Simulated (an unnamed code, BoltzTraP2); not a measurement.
## Strain and the band edges of KScSe2 (invented, chalcopyrite type)

Wanted: volume and shear deformation potentials of KScSe2 (invented, chalcopyrite type), with elastic constants from the same runs. The cell was relaxed beforehand at this level; its volume lies 26.7 % under that of the starting entry.

Main program and level: unnamed code; DFT PBEsol, scalar-relativistic, plane waves, PAW.

This is a report of a sequence of runs, with most program output left out.

## (1) Starting point

It takes space group I-42d (No. 122, tetragonal). Conventional cell: a = 7.373 Å, b = 7.373 Å, c = 9.482 Å, α = 90.00°, β = 90.00°, γ = 90.00°. Nearest to K lie 8 Se at 3.24 to 4.21 Å. Sc has 4 Se at 2.54 Å nearest. Nearest to Se lie 2 Sc at 2.54 Å and 4 K at 3.24 to 4.21 Å. Farther neighbours and most contacts between anions are not listed.

## (2) Tighter thresholds

The runs that follow take small differences, which need a base closer to rest than an ordinary relaxation gives.

input.yaml

```yaml
crystal:
  lattice:
    - [-3.6865953172, 3.6865953172, 4.7411407901]
    - [3.6865953172, -3.6865953172, 4.7411407901]
    - [3.6865953172, 3.6865953172, -4.7411407901]
  atoms:
    - { symbol: K, position: [0.0, 0.0, 0.0] }
    - { symbol: K, position: [0.75, 0.25, 0.5] }
    - { symbol: Sc, position: [0.5, 0.5, 0.0] }
    - { symbol: Sc, position: [0.25, 0.75, 0.5] }
    - { symbol: Se, position: [0.375, 0.8004397757, -0.0745602243] }
    - { symbol: Se, position: [0.875, 0.4495602243, 0.0745602243] }
    - { symbol: Se, position: [0.1995602243, 0.125, 0.5745602243] }
    - { symbol: Se, position: [0.5504397757, 0.625, 0.4254397757] }
kpoints:
  mp_grid: { grid: [6, 6, 6] }
hamiltonian:
  xc: pbesol
scf:
  occupations: { method: fixed }
output:
  forces: true
  stress: true
  eigenvalues: true
relax:
  adjacent_minimum: "off"
  f_tol: 0.001
  max_steps: 60
  cell: { stress_tol: 0.01 }
```

Command:

```
dft run input.yaml --threads 4 --pin off --max-ram 9216MiB --backend cpu --events-out ev --progress --plain --runs-dir out
```

It took 14 s on 4 threads of AMD EPYC 9R45, shared host; peak memory 0.96 GiB; 53 s of CPU time.

Relaxation path:

```csv
step,energy less that of the first step (eV),largest force component (eV/Å),pressure (GPa),volume (Å³)
1,0.0000,0.0012,0.00,257.75
2,0.0000,0.0001,0.00,257.68
3,-0.0001,0.0000,0.00,257.27
4*,-0.0001,0.0000,0.00,257.27
```

Relaxation steps marked * repeat the geometry before them on a plane-wave basis chosen anew for their cell, so energy and pressure can jump there.

The run keeps the 8 symmetry operations that it works with, so distortions that break them were not tested.

```csv
"conventional cell, symmetrised",before,after,change
a (Å),7.373,7.380,+0.1 %
b (Å),7.373,7.380,+0.1 %
c (Å),9.482,9.447,-0.4 %
volume (Å³/atom),32.22,32.16,-0.2 %
```

Numbers from this step:

```yaml
free_energy: -28963.0372 eV
pressure: -0.002182 GPa
energy_per_atom: -3620.3796 eV
volume_per_atom: 32.16 Å³
vbm_k: -0.5, -0.5, -0.5
cbm_k: 0, 0, 0
gap_on_the_ground_state_mesh: 2.559 eV
direct_gap_on_the_ground_state_mesh: 2.795 eV
```

The cell shrank by 0.2 % in volume.

## (3) Effective masses

The curvature is taken from levels at small steps around each extremum, in 13 directions and at two step lengths.

input.yaml

```yaml
crystal:
  lattice:
    - [-3.6900335383, 3.6900335383, 4.7235909299]
    - [3.6900335383, -3.6900335383, 4.7235909299]
    - [3.6900335383, 3.6900335383, -4.7235909299]
  atoms:
    - { symbol: K, position: [0.0, 0.0, 0.0] }
    - { symbol: K, position: [0.75, 0.25, 0.5] }
    - { symbol: Sc, position: [0.5, 0.5, 0.0] }
    - { symbol: Sc, position: [0.25, 0.75, 0.5] }
    - { symbol: Se, position: [0.375, 0.8005741275, -0.0744258725] }
    - { symbol: Se, position: [0.875, 0.4494258725, 0.0744258725] }
    - { symbol: Se, position: [0.1994258725, 0.125, 0.5744258725] }
    - { symbol: Se, position: [0.5505741275, 0.625, 0.4255741275] }
kpoints:
  mp_grid: { grid: [6, 6, 6] }
hamiltonian:
  xc: pbesol
scf:
  occupations: { method: gaussian, width: 0.01 }
  n_extra_bands: 14
output:
  eigenvalues: true
  eigenstates:
    kpoints:
      - [0.0, 0.0, 0.0]
      - [-0.004698297, 0.004698297, 0.004698297]
      - [0.004698297, -0.004698297, 0.004698297]
      - [0.006014263, 0.006014263, -0.006014263]
      - [0.0, 0.0, 0.006644395]
      - [-0.006644395, 0.006644395, 0.0]
      - [0.000930529, 0.007574923, -0.000930529]
      - [-0.007574923, -0.000930529, 0.007574923]
      [... 151 more points cut here ...]
checkpoint:
  read: start.run
  write: ck
  compress: false
  write_wavefunctions: false
  write_every: 100000
```

It took 18 s on 4 threads; peak memory 1.6 GiB; 71 s of CPU time.

This step gave:

| Quantity | Value |
| --- | --- |
| energy per atom | -3620.3797 eV |
| gap | 2.556 eV |
| least direct gap at the extrema | 2.795 eV |

Principal masses from central differences at 0.008 and 0.03 1/Å; none where several bands meet, where no mass tensor could be fitted or where the gap at the point is too small for a parabola. Band extrema:

```csv
band,point,k1,k2,k3,valleys in the zone,degeneracy,E - E_VBM (eV),direct gap there (eV),m1 (m_e),m2 (m_e),m3 (m_e),DOS mass of one valley (m_e),conductivity mass (m_e),non-parabolicity (1/eV)
conduction,Γ,0,0,0,1,1,2.556,2.795,1.57,1.81,1.81,1.73,1.72,-
conduction,N,0,-0.5,0,4,1,2.692,2.91,1.31,1.7,3.81,2.04,1.86,-
valence,"(-0.59,-0.41,0.41)",0.409,-0.409,0.409,4,1,0,2.819,0.794,1.47,8.69,2.16,1.46,-
```

The refined gap is 2.556 eV, within a few meV of the value on the ground-state mesh.

## (4) Strained cell: uniform, +0.5 %

Uniform scaling of the cell gives the volume potentials and the stiffness against it.

The cell differs from the one that the last finished run ended in (a 7.039 → 7.074 Å, b 7.039 → 7.074 Å, c 7.039 → 7.074 Å).

input.yaml

```yaml
crystal:
  lattice:
    - [-3.708483706, 3.708483706, 4.7472088845]
    - [3.708483706, -3.708483706, 4.7472088845]
    - [3.708483706, 3.708483706, -4.7472088845]
  atoms:
    - { symbol: K, position: [0.0, 0.0, 0.0] }
    - { symbol: K, position: [0.75, 0.25, 0.5] }
    - { symbol: Sc, position: [0.5, 0.5, 0.0] }
    - { symbol: Sc, position: [0.25, 0.75, 0.5] }
    - { symbol: Se, position: [0.375, 0.8005741275, -0.0744258725] }
    - { symbol: Se, position: [0.875, 0.4494258725, 0.0744258725] }
    - { symbol: Se, position: [0.1994258725, 0.125, 0.5744258725] }
    - { symbol: Se, position: [0.5505741275, 0.625, 0.4255741275] }
kpoints:
  mp_grid: { grid: [4, 4, 4] }
hamiltonian:
  xc: pbesol
scf:
  occupations: { method: gaussian, width: 0.01 }
  n_extra_bands: 9
output:
  forces: true
  stress: true
  eigenvalues: true
  eigenstates:
    kpoints:
      - [0.0, 0.0, 0.0]
      - [0.5, 0.0, 0.5]
      - [0.0, 0.5, 0.0]
      - [0.5, 0.0, 0.0]
      - [0.0, 0.5, 0.5]
      - [-0.408987441, 0.408987441, -0.408987441]
      - [-0.408987441, 0.408987441, 0.408987441]
  write_potential: true
  volumetric_format: npy
relax:
  adjacent_minimum: "off"
  f_tol: 0.002
  max_steps: 30
```

Run time: 6.1 s. Hardware: 4 threads; peak memory 0.83 GiB.

Relaxation path:

```csv
step,energy less that of the first step (eV),largest force component (eV/Å)
1,0.0000,0.0790
2,-0.0025,0.0028
3,-0.0025,0.0028
4,-0.0025,0.0000
```

Forces are held to the 8 operations that the run works with; a distortion that breaks them can't arise in this run.

The atoms that moved most (Å):

```csv
atom,dx,dy,dz,length
Se5,-0.016,0.000,0.000,0.016
Se6,0.016,0.000,0.000,0.016
Se7,0.000,0.016,0.000,0.016
Se8,0.000,-0.016,0.000,0.016
```

Final coordinates:

```cif
data_structure
_symmetry_space_group_name_H-M 'P 1'
_symmetry_Int_Tables_number 1
_cell_length_a 7.0740
_cell_length_b 7.0740
_cell_length_c 7.0740
_cell_angle_alpha 116.766
_cell_angle_beta 116.766
_cell_angle_gamma 95.700
_cell_volume 261.15
loop_
_atom_site_label
_atom_site_type_symbol
_atom_site_fract_x
_atom_site_fract_y
_atom_site_fract_z
_atom_site_occupancy
K1 K 0.00000 0.00000 0.00000 1
K2 K 0.75000 0.25000 0.50000 1
Sc3 Sc 0.50000 0.50000 0.00000 1
Sc4 Sc 0.25000 0.75000 0.50000 1
Se5 Se 0.37500 0.79845 0.92345 1
Se6 Se 0.87500 0.45155 0.07655 1
Se7 Se 0.20155 0.12500 0.57655 1
Se8 Se 0.54845 0.62500 0.42345 1
```

From the run's Fermi level; bands 1 to 52 are filled. Levels at the listed points:

```csv
k1,k2,k3,band 50 (eV),band 51 (eV),band 52 (eV),band 53 (eV),band 54 (eV),band 55 (eV)
0,0,0,-1.946,-1.49,-1.49,1.273,1.453,1.724
0.5,0,0.5,-1.749,-1.518,-1.482,1.425,1.53,1.749
0,0.5,0,-1.749,-1.518,-1.482,1.425,1.53,1.749
0.5,0,0,-1.749,-1.518,-1.482,1.425,1.53,1.749
0,0.5,0.5,-1.749,-1.518,-1.482,1.425,1.53,1.749
-0.409,0.409,-0.409,-1.726,-1.384,-1.271,1.545,1.671,1.708
-0.409,0.409,0.409,-1.726,-1.384,-1.271,1.545,1.671,1.708
```

The pressure is -0.35 GPa.

## (5) Strained cell: uniform, -0.5 %

The same strain reversed: the difference of the two runs gives the linear term.

The cell differs from the one that the last finished run ended in (a 7.074 → 7.004 Å, b 7.074 → 7.004 Å, c 7.074 → 7.004 Å).

input.yaml, as its differences from that of step 4:

```diff
@@ -2,5 +2,5 @@
   lattice:
-    - [-3.708483706, 3.708483706, 4.7472088845]
-    - [3.708483706, -3.708483706, 4.7472088845]
-    - [3.708483706, 3.708483706, -4.7472088845]
+    - [-3.6715833706, 3.6715833706, 4.6999729752]
+    - [3.6715833706, -3.6715833706, 4.6999729752]
+    - [3.6715833706, 3.6715833706, -4.6999729752]
   atoms:
```

Elapsed: 5.9 s, on 4 threads; peak memory 0.84 GiB; 22 s of CPU time.

The steps of the relaxation:

```csv
step,energy less that of the first step (eV),largest force component (eV/Å)
1,0.0000,0.0824
2,-0.0025,0.0024
3,-0.0025,0.0023
4,-0.0025,0.0000
```

The run keeps the 8 symmetry operations that it works with, so distortions that break them were not tested.

The atoms that moved most (Å):

```csv
atom,dx,dy,dz,length
Se7,0.000,-0.015,0.000,0.015
Se6,-0.015,0.000,0.000,0.015
Se5,0.015,0.000,0.000,0.015
Se8,0.000,0.015,0.000,0.015
```

Final coordinates:

```xyz
8
Lattice="-3.6716 3.6716 4.7000 3.6716 -3.6716 4.7000 3.6716 3.6716 -4.7000" Properties=species:S:1:pos:R:3 pbc="T T T"
K     0.0000    0.0000    0.0000
K     0.0000    3.6716    2.3500
Sc    0.0000    0.0000    4.7000
Sc    3.6716    0.0000    2.3500
Se    1.3045   -1.8358    5.8750
Se   -1.3045    1.8358    5.8750
Se    1.8358    2.3671   -1.1750
Se    1.8358    1.3045    3.5250
```

From the run's Fermi level; bands 1 to 52 are filled. Levels at the listed points:

```csv
k1,k2,k3,band 50 (eV),band 51 (eV),band 52 (eV),band 53 (eV),band 54 (eV),band 55 (eV)
0,0,0,-1.964,-1.541,-1.541,1.286,1.434,1.738
0.5,0,0.5,-1.788,-1.546,-1.506,1.406,1.531,1.741
0,0.5,0,-1.788,-1.546,-1.506,1.406,1.531,1.741
0.5,0,0,-1.788,-1.546,-1.506,1.406,1.531,1.741
0,0.5,0.5,-1.788,-1.546,-1.506,1.406,1.531,1.741
-0.409,0.409,-0.409,-1.756,-1.404,-1.282,1.54,1.673,1.69
-0.409,0.409,0.409,-1.756,-1.404,-1.282,1.54,1.673,1.69
```

The pressure is 0.38 GPa.

From the first step to the last the energy fell by 0.003 eV, and the largest move was 0.015 Å (Se7 and 3 other atoms alike).

## (6) Strained cell: along x, +0.5 %

A stretch along x gives the potentials and stresses for that axis.

The cell differs from the one that the last finished run ended in (a 7.004 → 7.049 Å, b 7.004 → 7.049 Å, c 7.004 → 7.049 Å, α 116.8 → 116.5°).

input.yaml, as its differences from that of step 5:

```diff
@@ -2,5 +2,5 @@
   lattice:
-    - [-3.6715833706, 3.6715833706, 4.6999729752]
-    - [3.6715833706, -3.6715833706, 4.6999729752]
-    - [3.6715833706, 3.6715833706, -4.6999729752]
+    - [-3.708483706, 3.6900335383, 4.7235909299]
+    - [3.708483706, -3.6900335383, 4.7235909299]
+    - [3.708483706, 3.6900335383, -4.7235909299]
   atoms:
```

Run time: 6.1 s. Hardware: 4 threads; peak memory 0.9 GiB.

Relaxation path:

```csv
step,energy less that of the first step (eV),largest force component (eV/Å)
1,0.0000,0.0355
2,-0.0004,0.0072
3,-0.0004,0.0014
```

The run keeps the 4 symmetry operations that it works with, so distortions that break them were not tested.

Final coordinates:

```xyz
8
Lattice="-3.7085 3.6900 4.7236 3.7085 -3.6900 4.7236 3.7085 3.6900 -4.7236" Properties=species:S:1:pos:R:3 pbc="T T T"
K     0.0000    0.0000    0.0001
K     0.0000    3.6900    2.3617
Sc    0.0000    0.0000    4.7220
Sc    3.7085    0.0000    2.3634
Se    1.2965   -1.8450    5.9045
Se   -1.2965    1.8450    5.9045
Se    1.8542    2.4003   -1.1809
Se    1.8542    1.2897    3.5427
```

From the run's Fermi level; bands 1 to 52 are filled. Levels at the listed points:

```csv
k1,k2,k3,band 50 (eV),band 51 (eV),band 52 (eV),band 53 (eV),band 54 (eV),band 55 (eV)
0,0,0,-1.95,-1.509,-1.506,1.271,1.446,1.726
0.5,0,0.5,-1.766,-1.528,-1.491,1.413,1.528,1.746
0,0.5,0,-1.766,-1.528,-1.491,1.413,1.528,1.746
0.5,0,0,-1.757,-1.525,-1.489,1.418,1.526,1.742
0,0.5,0.5,-1.757,-1.525,-1.489,1.418,1.526,1.742
-0.409,0.409,-0.409,-1.729,-1.389,-1.274,1.538,1.672,1.705
-0.409,0.409,0.409,-1.746,-1.389,-1.272,1.544,1.665,1.696
```

From the first step to the last the energy fell by 0.000 eV, and the largest move was 0.006 Å (Se8 and 1 other atom alike).

## (7) Strained cell: along x, -0.5 %

The cell differs from the one that the last finished run ended in (a 7.049 → 7.029 Å, b 7.049 → 7.029 Å, c 7.049 → 7.029 Å, α 116.5 → 117.0°, γ 95.8 → 95.6°).

input.yaml, as its differences from that of step 6:

```diff
@@ -2,5 +2,5 @@
   lattice:
-    - [-3.708483706, 3.6900335383, 4.7235909299]
-    - [3.708483706, -3.6900335383, 4.7235909299]
-    - [3.708483706, 3.6900335383, -4.7235909299]
+    - [-3.6715833706, 3.6900335383, 4.7235909299]
+    - [3.6715833706, -3.6900335383, 4.7235909299]
+    - [3.6715833706, 3.6900335383, -4.7235909299]
   atoms:
```

It took 6 s on 4 threads; peak memory 0.89 GiB.

Relaxation path:

```csv
step,energy less that of the first step (eV),largest force component (eV/Å)
1,0.0000,0.0366
2,-0.0004,0.0067
3,-0.0004,0.0013
```

Forces are held to the 4 operations that the run works with; a distortion that breaks them can't arise in this run.

Final coordinates:

```cif
data_structure
_symmetry_space_group_name_H-M 'P 1'
_symmetry_Int_Tables_number 1
_cell_length_a 7.0292
_cell_length_b 7.0292
_cell_length_c 7.0292
_cell_angle_alpha 117.022
_cell_angle_beta 116.669
_cell_angle_gamma 95.557
_cell_volume 255.99
loop_
_atom_site_label
_atom_site_type_symbol
_atom_site_fract_x
_atom_site_fract_y
_atom_site_fract_z
_atom_site_occupancy
K1 K 0.99996 0.99996 0.00000 1
K2 K 0.75004 0.25004 0.50000 1
Sc3 Sc 0.50018 0.50018 0.00000 1
Sc4 Sc 0.24982 0.74982 0.50000 1
Se5 Se 0.37500 0.80134 0.92634 1
Se6 Se 0.87500 0.44866 0.07366 1
Se7 Se 0.19863 0.12500 0.57363 1
Se8 Se 0.55137 0.62500 0.42637 1
```

From the run's Fermi level; bands 1 to 52 are filled. Levels at the listed points:

```csv
k1,k2,k3,band 50 (eV),band 51 (eV),band 52 (eV),band 53 (eV),band 54 (eV),band 55 (eV)
0,0,0,-1.963,-1.528,-1.526,1.283,1.437,1.729
0.5,0,0.5,-1.775,-1.54,-1.501,1.413,1.529,1.74
0,0.5,0,-1.775,-1.54,-1.501,1.413,1.529,1.74
0.5,0,0,-1.784,-1.543,-1.504,1.408,1.53,1.744
0,0.5,0.5,-1.784,-1.543,-1.504,1.408,1.53,1.744
-0.409,0.409,-0.409,-1.758,-1.404,-1.283,1.543,1.668,1.689
-0.409,0.409,0.409,-1.741,-1.404,-1.286,1.537,1.675,1.698
```

## (8) Strained cell: along z, +0.5 %

A stretch along z gives the potentials and stresses for that axis.

input.yaml, as its differences from that of step 7:

```diff
@@ -2,5 +2,5 @@
   lattice:
-    - [-3.6715833706, 3.6900335383, 4.7235909299]
-    - [3.6715833706, -3.6900335383, 4.7235909299]
-    - [3.6715833706, 3.6900335383, -4.7235909299]
+    - [-3.6900335383, 3.6900335383, 4.7472088845]
+    - [3.6900335383, -3.6900335383, 4.7472088845]
+    - [3.6900335383, 3.6900335383, -4.7472088845]
   atoms:
```

The job ended after 4.7 s (4 threads; peak memory 0.84 GiB).

(Continued in part 2 of 2.)

[Launcher and loader lines and one remark on files are left out of these logs.]

[Logs are printed without paths, hosts, clocks, repeated set-up lines and the standing remarks that a program may print on its own settings, such as how far it seeks lower states.]

[Hosts, paths, dates, database ids (printed as entryN), source tags and the programs' standing remarks are cut or masked in the printed files.]
